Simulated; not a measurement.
# Simulated XPS, UPS and emission spectra of NiSb, part 3 of 5

Aim: the valence spectrum of NiSb from He I to hard X-rays, and which orbitals make each feature.

DFT, PBE, plane-wave PAW, default files, scalar-relativistic (the session's first sound run).

So far. Step 2 (Self-consistent run, DOS and bands): At this lattice the functional leaves a pressure of 3.8 GPa, which widens the bands against the functional's own equilibrium. The starting moments died away, so the state found is non-magnetic. At the Fermi level the DOS is 1.93 states/eV a cell, and on the broadened curves Ni 3d holds 50 % of the total there. Step 3 (With spin–orbit coupling): The starting moments have collapsed: the run ends non-magnetic.

The database entry behind the starting cell differs from later determinations by our own check (c about 0.3 % short), so it need not match the best structure at ambient conditions.

### Step 4. Antiparallel moments

This step: DFT, PBE, plane-wave PAW, default files, scalar-relativistic.

The spectrum can hang on the magnetic order, so an antiparallel start is tried.

input.yaml reads:

```yaml
crystal:
  lattice:
    - [3.928, 0.0, 0.0]
    - [-1.964, 3.4017477861, 0.0]
    - [0.0, 0.0, 5.12]
  atoms:
    - { symbol: Sb, position: [0.6666666667, 0.3333333333, 0.75] }
    - { symbol: Sb, position: [0.3333333333, 0.6666666667, 0.25] }
    - { symbol: Ni, position: [0.0, 0.0, 0.5], spin: 1.0 }
    - { symbol: Ni, position: [0.0, 0.0, 0.0], spin: -1.0 }
magnetization:
  spin_polarized: true
kpoints:
  mp_grid: { grid: [12, 12, 8] }
  band_path:
    path:
      - [[0.0, 0.0, 0.0], [0.5, 0.0, 0.0], [0.333333, 0.333333, 0.0], [0.0, 0.0, 0.0], [0.0, 0.0, 0.5], [0.5, 0.0, 0.5], [0.333333, 0.333333, 0.5], [0.0, 0.0, 0.5]]
      - [[0.5, 0.0, 0.5], [0.5, 0.0, 0.0]]
      - [[0.333333, 0.333333, 0.5], [0.333333, 0.333333, 0.0]]
    npoints: 10
scf:
  occupations: { method: fermi_dirac, width: 0.05 }
  n_extra_bands: 12
hamiltonian:
  xc: pbe
  pseudopotentials: { kind: paw }
output:
  forces: true
  stress: true
  dos:
    projected: true
    de: 0.05
    e_range: [-36, 12]
    nscf_kmesh: { grid: [18, 18, 12] }
  fatbands: true
```

Started as:

```sh
$ dft run input.yaml --threads 2 --pin off --max-ram 4096MiB --backend cpu --events-out ev --progress --plain --runs-dir out
```

Numbers of over 12 decimals in the logs are rounded to 6 here.

The program printed:

```text
[...]
Crystal: 4 atoms, lattice volume = 68.414 Å³
Basis set: ecut = 420 eV, 1385 PW (Γ), exchange–correlation on 54×54×72 points (8 copies of the dense FFT grid, shifted against one another)
Bands: 45, of which v1, the nominal top of the filled ones, is band 33 counted from 1 (32 counted from 0)
Symmetry: 12 space group operations
[...]
k-points: 131 of 1152
[...]
Starting moments: Σ|m| = 2 μB on 2 of 4 sites
Starting magnetic order: altermagnet, g-wave, bulk spin-momentum locking; spin-degenerate planes through Γ normal to [0 0 1], [1 -1 0], [1 2 0], [2 1 0] of the run's lattice
[...]
SCF iter  14: F=-24649.438317 eV  HF=-24649.438317 eV  |F-HF|=3.00e-8  |Δ(HF+E_count)|=   1.94e-9  Δρ=3.69e-6 (↑3.69e-6 ↓3.65e-6)  dr2=2.96e-8  dr2_m=2.88e-13  M=-0.000 μB ∫|m|=0.000 μB  ethr=2.83e-11  ⟨swp⟩=8.7  Hψ=54271  notcnv=0
SCF 1 converged in 14 iterations: F = -24649.438317 eV  dr2 = 2.96e-8
[...]
SCF converged after 14 iterations
Magnetization: -0.0000 μB (33.0000 up, 33.0000 down)
Absolute magnetization: 0.0000 μB (∫|ρ↑−ρ↓|, with the PAW one-centre terms)
[...]
Per-site moments (μB) at R_I (Å): [(8.86292397100932e-9, 1.074201), (8.862924013193354e-9, 1.074201), (-1.92713732693633e-7, 1.056), (1.4878287759565378e-7, 1.056)]
Free energy (F): -24649.438317 eV
[...]
Internal energy: -24649.423709 eV  (E = F + TS)
E sigma→0 (E₀):  -24649.431013 eV
Entropy (-TS):   -0.014608 eV (-3.652 meV/atom)
Fermi energy:    15.339619 eV
[...]
--- Forces (eV/Å), atoms counted from 1 ---
  atom   1  Sb    -0.00000000     0.00000000     0.00001120
  atom   2  Sb     0.00000000    -0.00000000    -0.00001120
  atom   3  Ni    -0.00000000     0.00000000     0.00000000
  atom   4  Ni     0.00000000     0.00000000     0.00000000
  max |Σ_I F_I| component: 2.31e-18 eV/Å
--- Stress (GPa, compression-positive) ---
        4.028658      -0.000000       0.000000
        0.000000       4.028658       0.000000
        0.000000       0.000000       3.382908
  P = ⅓ Tr σ = 3.8134 GPa (38.134 kbar)
--- Band table (eV; the first three rows and the last of 262) ---
  k-point 0 ↑: bands = [... 29 lower, 13.9908, 15.3040, 15.8921, 15.8921, 17.8200, 17.8200, 18.4606, 19.3600, ... 8 higher]
  k-point 1 ↑: bands = [... 29 lower, 13.8820, 15.2221, 16.0782, 16.0782, 17.8124, 17.8124, 18.6184, 18.8760, ... 8 higher]
  k-point 2 ↑: bands = [... 29 lower, 13.6638, 15.0546, 16.5080, 16.5080, 17.7746, 17.7746, 17.8421, 19.0638, ... 8 higher]
  k-point 130 ↓: bands = [... 29 lower, 13.3112, 13.9131, 13.9131, 14.0364, 14.0364, 19.5952, 19.5952, 22.6977, ... 8 higher]
```

The job ended after 2.5 min (2 threads of Arm Neoverse V1, shared host; peak memory 1.2 GiB; 4.9 min of CPU time).

This step gave:

```
free energy                                    : -24649.4383 eV
energy at zero smearing                        : -24649.4310 eV
smearing term TS                               : 0.01461 eV
Fermi energy                                   : 15.34 eV
pressure                                       : 3.813 GPa
share of occupied states in no projected shell : 0.0095 of the occupied states in the window
DOS at the Fermi level                         : 1.926 states/eV/cell
```

Electronic bands along the path, in eV, zero at the Fermi level; # counts the bands kept:

```
    point  up #13  up #14  up #15  up #16  down #13  down #14  down #15  down #16
        Γ   -0.02    0.57    0.57    2.50     -0.02      0.57      0.57      2.50
  halfway   -1.33   -0.99   -0.33    0.85     -1.33     -0.99     -0.33      0.85
        M   -1.60   -1.40   -1.32   -0.35     -1.60     -1.40     -1.32     -0.35
  halfway   -1.51   -1.39   -1.33    0.13     -1.51     -1.39     -1.33      0.13
        K   -1.36   -1.36   -0.61   -0.61     -1.36     -1.36     -0.61     -0.61
  halfway   -1.33   -1.26   -0.40    1.81     -1.33     -1.26     -0.40      1.81
        Γ   -0.02    0.57    0.57    2.50     -0.02      0.57      0.57      2.50
  halfway   -0.27    1.18    1.18    2.45     -0.27      1.18      1.18      2.45
        A    0.25    0.25    2.08    2.08      0.25      0.25      2.08      2.08
  halfway   -0.71   -0.71    0.93    0.93     -0.71     -0.71      0.93      0.93
        L   -1.82   -1.82    0.19    0.19     -1.82     -1.82      0.19      0.19
  halfway   -1.66   -1.66   -0.80   -0.80     -1.66     -1.66     -0.80     -0.80
        H   -1.41   -1.41   -1.29   -1.29     -1.41     -1.41     -1.29     -1.29
  halfway   -0.76   -0.76   -0.36   -0.36     -0.76     -0.76     -0.36     -0.36
        A    0.25    0.25    2.08    2.08      0.25      0.25      2.08      2.08
jump to L   -1.82   -1.82    0.19    0.19     -1.82     -1.82      0.19      0.19
  halfway   -1.65   -1.51   -0.97    0.37     -1.65     -1.51     -0.97      0.37
        M   -1.60   -1.40   -1.32   -0.35     -1.60     -1.40     -1.32     -0.35
jump to H   -1.41   -1.41   -1.29   -1.29     -1.41     -1.41     -1.29     -1.29
  halfway   -1.41   -1.41   -1.06   -1.06     -1.41     -1.41     -1.06     -1.06
        K   -1.36   -1.36   -0.61   -0.61     -1.36     -1.36     -0.61     -0.61
```

Of the projections kept (Sb s, Sb p, Ni s, Ni d, not projected), the largest for each band there; the rest of the weight can lie on other orbitals:

```
point     up #13     up #14     up #15     up #16   down #13   down #14   down #15   down #16
    Γ  Ni d 0.87  Sb p 0.84  Sb p 0.84  Sb p 0.67  Ni d 0.87  Sb p 0.84  Sb p 0.84  Sb p 0.67
    M  Ni d 0.89  Ni d 0.99  Ni d 1.00  Ni d 0.70  Ni d 0.89  Ni d 0.99  Ni d 1.00  Ni d 0.70
    K  Ni d 1.00  Ni d 1.00  Ni d 0.51  Ni d 0.51  Ni d 1.00  Ni d 1.00  Ni d 0.51  Ni d 0.51
    Γ  Ni d 0.87  Sb p 0.84  Sb p 0.84  Sb p 0.67  Ni d 0.87  Sb p 0.84  Sb p 0.84  Sb p 0.67
    A  Sb p 0.48  Sb p 0.48  Sb p 0.72  Sb p 0.72  Sb p 0.48  Sb p 0.48  Sb p 0.72  Sb p 0.72
    L  Ni d 0.93  Ni d 0.93  Sb p 0.56  Sb p 0.56  Ni d 0.93  Ni d 0.93  Sb p 0.56  Sb p 0.56
```

Simulated valence spectra by photon energy, shown to 13 eV, since a deeper line would dwarf them at some energies; the 100 % can be that line's tail at the edge; this run's widths, added to any smearing of the DOS itself: Gaussian 0.45 eV, Lorentzian 0.05 eV. Table of intensity by binding energy, zero at the Fermi level; values in % of the maximum within 13 eV:

```
binding energy (eV)  21.2 eV  100 eV  900 eV  1486.7 eV  9251.7 eV
               -1.0    0.337   0.220   0.249      0.287      0.209
               -0.5    0.948   0.526   0.613      0.738      0.693
                0.0     16.2    7.56    9.20       11.6       13.4
                0.5     32.1    16.5    19.3       23.4       22.8
                1.0     43.3    31.5    33.7       37.1       21.9
                1.5     72.5    70.5    71.4       72.8       20.9
                2.0     95.4    98.8    98.8       98.8       19.0
                2.5     77.7    55.0    58.7       63.9       31.9
                3.0     86.5    48.1    54.0       62.6       44.8
                3.5     66.0    28.2    34.2       42.9       42.0
                4.0     46.8    15.2    20.3       27.7       35.1
                4.5     32.9    6.92    11.5       18.2       32.1
                5.0     27.8    4.25    8.49       14.7       29.8
                5.5     33.6    3.53    8.83       16.6       36.3
                6.0     29.1    2.42    7.37       14.6       34.1
                6.5     11.6   0.829    2.86       5.83       13.8
                7.0    0.758   0.122   0.267      0.473       1.01
                7.5    0.273  0.0809   0.154      0.255      0.576
                8.0    0.205  0.0771   0.182      0.335       1.04
                8.5    0.589   0.371    1.52       3.33       14.3
                9.0     2.29    1.19    4.73       10.3       43.6
                9.5     5.53    2.42    10.2       22.4       94.7
               10.0     4.66    1.48    7.63       17.3       73.7
               10.5     4.86   0.962    6.23       14.5       61.6
               11.0     3.22   0.613    4.38       10.2       42.8
               11.5        -   0.429    3.26       7.64       31.6
               12.0        -   0.310    2.42       5.67       23.3
               12.5        -   0.206    1.58       3.70       15.1
```

Spectra as before, but with a recipe of its own (widths, and in some runs the light), which changes peak heights and what is resolved: Gaussian 0.45 eV, Lorentzian 0.05 eV plus 0 times the binding energy, unpolarised light, analyser at 90°, Fermi edge at 300 K; some photon energies differ too.

### Step 5. With PBEsol

This step: DFT, PBEsol, plane-wave PAW, default files, scalar-relativistic.

The run is repeated with PBEsol on the same cell, to see how much the levels hang on the functional.

input.yaml: that of step 4 with these lines changed.

```diff
@@ -9,3 +9,3 @@
     - { symbol: Ni, position: [0.0, 0.0, 0.5], spin: 1.0 }
-    - { symbol: Ni, position: [0.0, 0.0, 0.0], spin: -1.0 }
+    - { symbol: Ni, position: [0.0, 0.0, 0.0], spin: 1.0 }
 magnetization:
@@ -24,3 +24,3 @@
 hamiltonian:
-  xc: pbe
+  xc: pbesol
   pseudopotentials: { kind: paw }
```

The program printed:

```text
[...]
Crystal: 4 atoms, lattice volume = 68.414 Å³
Basis set: ecut = 420 eV, 1385 PW (Γ), exchange–correlation on 54×54×72 points (8 copies of the dense FFT grid, shifted against one another)
Bands: 45, of which v1, the nominal top of the filled ones, is band 33 counted from 1 (32 counted from 0)
Symmetry: 24 space group operations
[...]
k-points: 95 of 1152
[...]
Starting moments: Σ|m| = 2 μB on 2 of 4 sites
[...]
SCF iter  13: F=-24427.356727 eV  HF=-24427.356727 eV  |F-HF|=8.44e-9  |Δ(HF+E_count)|=  7.53e-10  Δρ=2.06e-6 (↑1.99e-6 ↓2.06e-6)  dr2=7.83e-9  dr2_m=8.50e-13  M=0.000 μB ∫|m|=0.000 μB  ethr=4.31e-12  ⟨swp⟩=8.2  Hψ=40627  notcnv=0
SCF 1 converged in 13 iterations: F = -24427.356727 eV  dr2 = 7.83e-9
[...]
SCF converged after 13 iterations
Magnetization: 0.0000 μB (33.0000 up, 33.0000 down)
Absolute magnetization: 0.0000 μB (∫|ρ↑−ρ↓|, with the PAW one-centre terms)
[...]
Per-site moments (μB) at R_I (Å): [(-9.486573412656211e-10, 1.074201), (-9.48657249527063e-10, 1.074201), (2.1603656587227114e-7, 1.056), (2.1603656590604293e-7, 1.056)]
Free energy (F): -24427.356727 eV
[...]
Internal energy: -24427.341823 eV  (E = F + TS)
E sigma→0 (E₀):  -24427.349275 eV
Entropy (-TS):   -0.014904 eV (-3.726 meV/atom)
Fermi energy:    15.159461 eV
[...]
--- Stress (GPa, compression-positive) ---
       -1.695188      -0.000000       0.000000
       -0.000000      -1.695188       0.000000
        0.000000       0.000000      -2.522641
  P = ⅓ Tr σ = -1.9710 GPa (-19.710 kbar)
--- Band table (eV; the first three rows and the last of 190) ---
  k-point 0 ↑: bands = [... 29 lower, 13.8200, 15.1345, 15.7120, 15.7120, 17.6461, 17.6461, 18.2404, 19.1719, ... 8 higher]
  k-point 1 ↑: bands = [... 29 lower, 13.7130, 15.0505, 15.8978, 15.8978, 17.6380, 17.6380, 18.3999, 18.6829, ... 8 higher]
  k-point 2 ↑: bands = [... 29 lower, 13.4978, 14.8776, 16.3271, 16.3271, 17.5989, 17.5989, 17.6455, 18.8495, ... 8 higher]
  k-point 94 ↓: bands = [... 29 lower, 13.1488, 13.7255, 13.7255, 13.8752, 13.8752, 19.4116, 19.4116, 22.5088, ... 8 higher]
```

It took 71 s on 2 threads; peak memory 0.86 GiB; 2.3 min of CPU time.

This step gave:

| Property | Result |
| --- | --- |
| free energy | -24427.3567 eV |
| energy at zero smearing | -24427.3493 eV |
| smearing term TS | 0.01490 eV |
| Fermi energy | 15.16 eV |
| symmetry operations | 24 |
| pressure | -1.971 GPa |
| DOS at the Fermi level | 1.958 states/eV/cell |

Electronic bands along the path, in eV, zero at the Fermi level; # counts the bands kept:

```
    point  up #13  up #14  up #15  up #16  down #13  down #14  down #15  down #16
        Γ   -0.01    0.57    0.57    2.50     -0.01      0.57      0.57      2.50
  halfway   -1.32   -0.98   -0.32    0.83     -1.32     -0.98     -0.32      0.83
        M   -1.60   -1.38   -1.31   -0.36     -1.60     -1.38     -1.31     -0.36
  halfway   -1.51   -1.37   -1.32    0.12     -1.51     -1.37     -1.32      0.12
        K   -1.35   -1.35   -0.61   -0.61     -1.35     -1.35     -0.61     -0.61
  halfway   -1.32   -1.25   -0.39    1.80     -1.32     -1.25     -0.39      1.80
        Γ   -0.01    0.57    0.57    2.50     -0.01      0.57      0.57      2.50
  halfway   -0.27    1.18    1.18    2.46     -0.27      1.18      1.18      2.46
        A    0.24    0.24    2.08    2.08      0.24      0.24      2.08      2.08
  halfway   -0.71   -0.71    0.94    0.94     -0.71     -0.71      0.94      0.94
        L   -1.80   -1.80    0.20    0.20     -1.80     -1.80      0.20      0.20
  halfway   -1.66   -1.66   -0.79   -0.79     -1.66     -1.66     -0.79     -0.79
        H   -1.42   -1.42   -1.27   -1.27     -1.42     -1.42     -1.27     -1.27
  halfway   -0.76   -0.76   -0.35   -0.35     -0.76     -0.76     -0.35     -0.35
        A    0.24    0.24    2.08    2.08      0.24      0.24      2.08      2.08
jump to L   -1.80   -1.80    0.20    0.20     -1.80     -1.80      0.20      0.20
  halfway   -1.64   -1.50   -0.97    0.36     -1.64     -1.50     -0.97      0.36
        M   -1.60   -1.38   -1.31   -0.36     -1.60     -1.38     -1.31     -0.36
jump to H   -1.42   -1.42   -1.27   -1.27     -1.42     -1.42     -1.27     -1.27
  halfway   -1.41   -1.41   -1.05   -1.05     -1.41     -1.41     -1.05     -1.05
        K   -1.35   -1.35   -0.61   -0.61     -1.35     -1.35     -0.61     -0.61
```

Of the projections kept (Sb s, Sb p, Ni s, Ni d, not projected), the largest for each band there; the rest of the weight can lie on other orbitals:

```
point     up #13     up #14     up #15     up #16   down #13   down #14   down #15   down #16
    Γ  Ni d 0.87  Sb p 0.84  Sb p 0.84  Sb p 0.67  Ni d 0.87  Sb p 0.84  Sb p 0.84  Sb p 0.67
    M  Ni d 0.89  Ni d 0.99  Ni d 1.00  Ni d 0.71  Ni d 0.89  Ni d 0.99  Ni d 1.00  Ni d 0.71
    K  Ni d 1.00  Ni d 1.00  Ni d 0.51  Ni d 0.51  Ni d 1.00  Ni d 1.00  Ni d 0.51  Ni d 0.51
    Γ  Ni d 0.87  Sb p 0.84  Sb p 0.84  Sb p 0.67  Ni d 0.87  Sb p 0.84  Sb p 0.84  Sb p 0.67
    A  Sb p 0.48  Sb p 0.48  Sb p 0.72  Sb p 0.72  Sb p 0.48  Sb p 0.48  Sb p 0.72  Sb p 0.72
    L  Ni d 0.92  Ni d 0.92  Sb p 0.56  Sb p 0.56  Ni d 0.92  Ni d 0.92  Sb p 0.56  Sb p 0.56
```

Simulated valence spectra by photon energy, shown to 13 eV, since a deeper line would dwarf them at some energies; the 100 % can be that line's tail at the edge; this run's widths, added to any smearing of the DOS itself: Gaussian 0.2 eV, Lorentzian 0.2 eV. Table of intensity by binding energy, zero at the Fermi level; values in % of the maximum within 13 eV:

```
binding energy (eV)  21.2 eV  60 eV  150 eV  1486.7 eV  8047.8 eV
               -1.0     1.27  0.871   0.836       1.14      0.780
               -0.5     2.58   1.58    1.54       2.14       1.63
                0.0     18.1   8.19    8.08       12.7       12.9
                0.5     33.6   17.0    16.8       24.4       21.1
                1.0     39.6   30.5    30.4       36.7       20.9
                1.5     53.4   66.6    66.6       69.2       20.1
                2.0     69.4   97.7    97.7       97.8       19.1
                2.5     68.4   49.3    49.1       58.9       29.3
                3.0     87.9   45.8    45.5       61.8       42.1
                3.5     74.6   28.6    28.2       45.1       40.6
                4.0     55.9   15.5    15.1       29.5       33.6
                4.5     43.4   8.01    7.67       21.0       31.6
                5.0     36.6   5.00    4.70       16.7       28.5
                5.5     45.2   4.25    3.88       18.9       34.9
                6.0     39.0   3.09    2.72       16.6       32.6
                6.5     16.8   1.34    1.14       7.29       14.3
                7.0     2.60  0.498   0.417       1.54       2.77
                7.5     1.32  0.385   0.310       1.10       2.18
                8.0    0.946  0.363   0.281       1.26       3.10
                8.5     1.14  0.676   0.533       4.34       14.5
                9.0     2.85   1.64    1.35       12.1       41.9
                9.5     6.62   3.24    2.66       26.1       90.8
               10.0     5.75   2.15    1.67       19.8       69.3
               10.5     6.47   1.65    1.21       17.4       60.5
               11.0     4.58   1.16   0.807       12.4       42.3
               11.5        -  0.883   0.588       9.43       31.6
               12.0        -  0.693   0.439       7.09       23.5
               12.5        -  0.518   0.308       4.79       15.6
```

Spectra as before, but with a recipe of its own (widths, and in some runs the light), which changes peak heights and what is resolved: Gaussian 0.2 eV, Lorentzian 0.2 eV plus 0 times the binding energy, linear light, analyser at 0°, Fermi edge at 300 K; some photon energies differ too.

The two runs compared:

```
                               quantity  this run  base run  difference
DOS at the Fermi level (states/eV/cell)    1.9584    1.9261      0.0323
```

The starting moments have collapsed: the run ends non-magnetic.

(Part 3 of 5 ends here.)

[Logs are printed without paths, hosts, clocks, repeated set-up lines and the standing remarks that a program may print on its own settings, such as how far it seeks lower states.]

[Hosts, paths, dates, database ids (printed as entryN), source tags and the programs' standing remarks are cut or masked in the printed files.]

[Maps of the electrostatic potential energy from the program leave out the sawtooth potential of an applied field or a dipole correction, so their vacuum need not be flat; work functions include it.]

[Peak lists hold at most the 14 tallest peaks of each spectrum; further lines can be left out.]
